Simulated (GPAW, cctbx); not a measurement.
# What do these deviations say about the bonding?

anatase TiO2, I4_1/amd (no. 141, origin choice 1), a = 3.8090 Å, b = 3.8090 Å, c = 9.7026 Å, α = 90.00°, β = 90.00°, γ = 90.00°.

| atom | mult. | x | y | z |
| --- | --- | --- | --- | --- |
| Ti1 | 4 | 0 | 0 | 0 |
| O1 | 8 | 0 | 0 | 0.2066 |

The start was typed in with rough parameters and relaxed.

Absolute values of the static structure factors of the conventional cell from DFT (PBE, GPAW) against free spherical atoms, in electrons:

```
hkl  d (Å)  free atoms  crystal
101  3.546       60.74    61.01
103  2.465       22.11    20.38
004  2.426       83.45    84.06
112  2.355       25.68    23.29
200  1.905       93.48    94.73
202  1.773        0.00     0.21
105  1.729       61.45    61.98
211  1.678       43.68    43.53
213  1.507       19.79    19.27
204  1.498       62.88    62.69
```

**Question.** Which way does charge move, and which reflections show it best?

Project each element's phase sum on the total phase. At low angle |F| should rise if density moves to atoms that scatter in phase and fall if it moves to atoms that scatter against it.

| hkl | Ti in phase | O in phase | change (e) | (%) |
| --- | --- | --- | --- | --- |
| 101 | +2.8 | +1.5 | +0.26 | +0.4 |
| 103 | +2.8 | -4.1 | -1.73 | -7.8 |
| 004 | +4.0 | +3.7 | +0.61 | +0.7 |
| 112 | +4.0 | -6.8 | -2.39 | -9.3 |
| 200 | +4.0 | +8.0 | +1.24 | +1.3 |
| 202 | 0.0 | 0.0 | +0.21 | - |
| 105 | +2.8 | +5.5 | +0.53 | +0.9 |
| 211 | +2.8 | +1.5 | -0.15 | -0.3 |

Low-angle reflections that set elements apart and change by more than 0.05 e: 101, 103 and 112. The real-space density gives Voronoi charges Ti +0.49, O -0.25 e. The signs that these charges predict hold for 103 and 112 and fail for 101, so the simple rule can't give the direction here. The reflections see the density near the nuclei and the atoms' change of size and shape; Voronoi cells count what crosses the midplanes.

Measured cost of the runs behind these results (TiO2), on shared hosts:

| program | run | level | atoms | k-mesh | cutoff | hardware | wall time |
| --- | --- | --- | --- | --- | --- | --- | --- |
| GPAW | relaxation | PBE | 6 | 5×5×5 | 900 eV | 4 MPI ranks of Arm Neoverse V1 | 1.7 min |
| GPAW | SCF and density | PBE | 6 | 5×5×5 | 550 eV | 4 MPI ranks of Arm Neoverse V1 | 19 s |
| cctbx | structure factors | – | – | – | – | 1 thread of Arm Neoverse V1 | 0.41 s |

Each time is that of one step. Some steps read the files of earlier runs, which need not all be listed here.

[Outputs are excerpts: Python notices, other lines and further rows are left out; steps that failed or that the build refused (PBEsol, TPSS) are not shown.]

[Logs are printed without paths, hosts, clocks, repeated set-up lines and the standing remarks that a program may print on its own settings, such as how far it seeks lower states.]
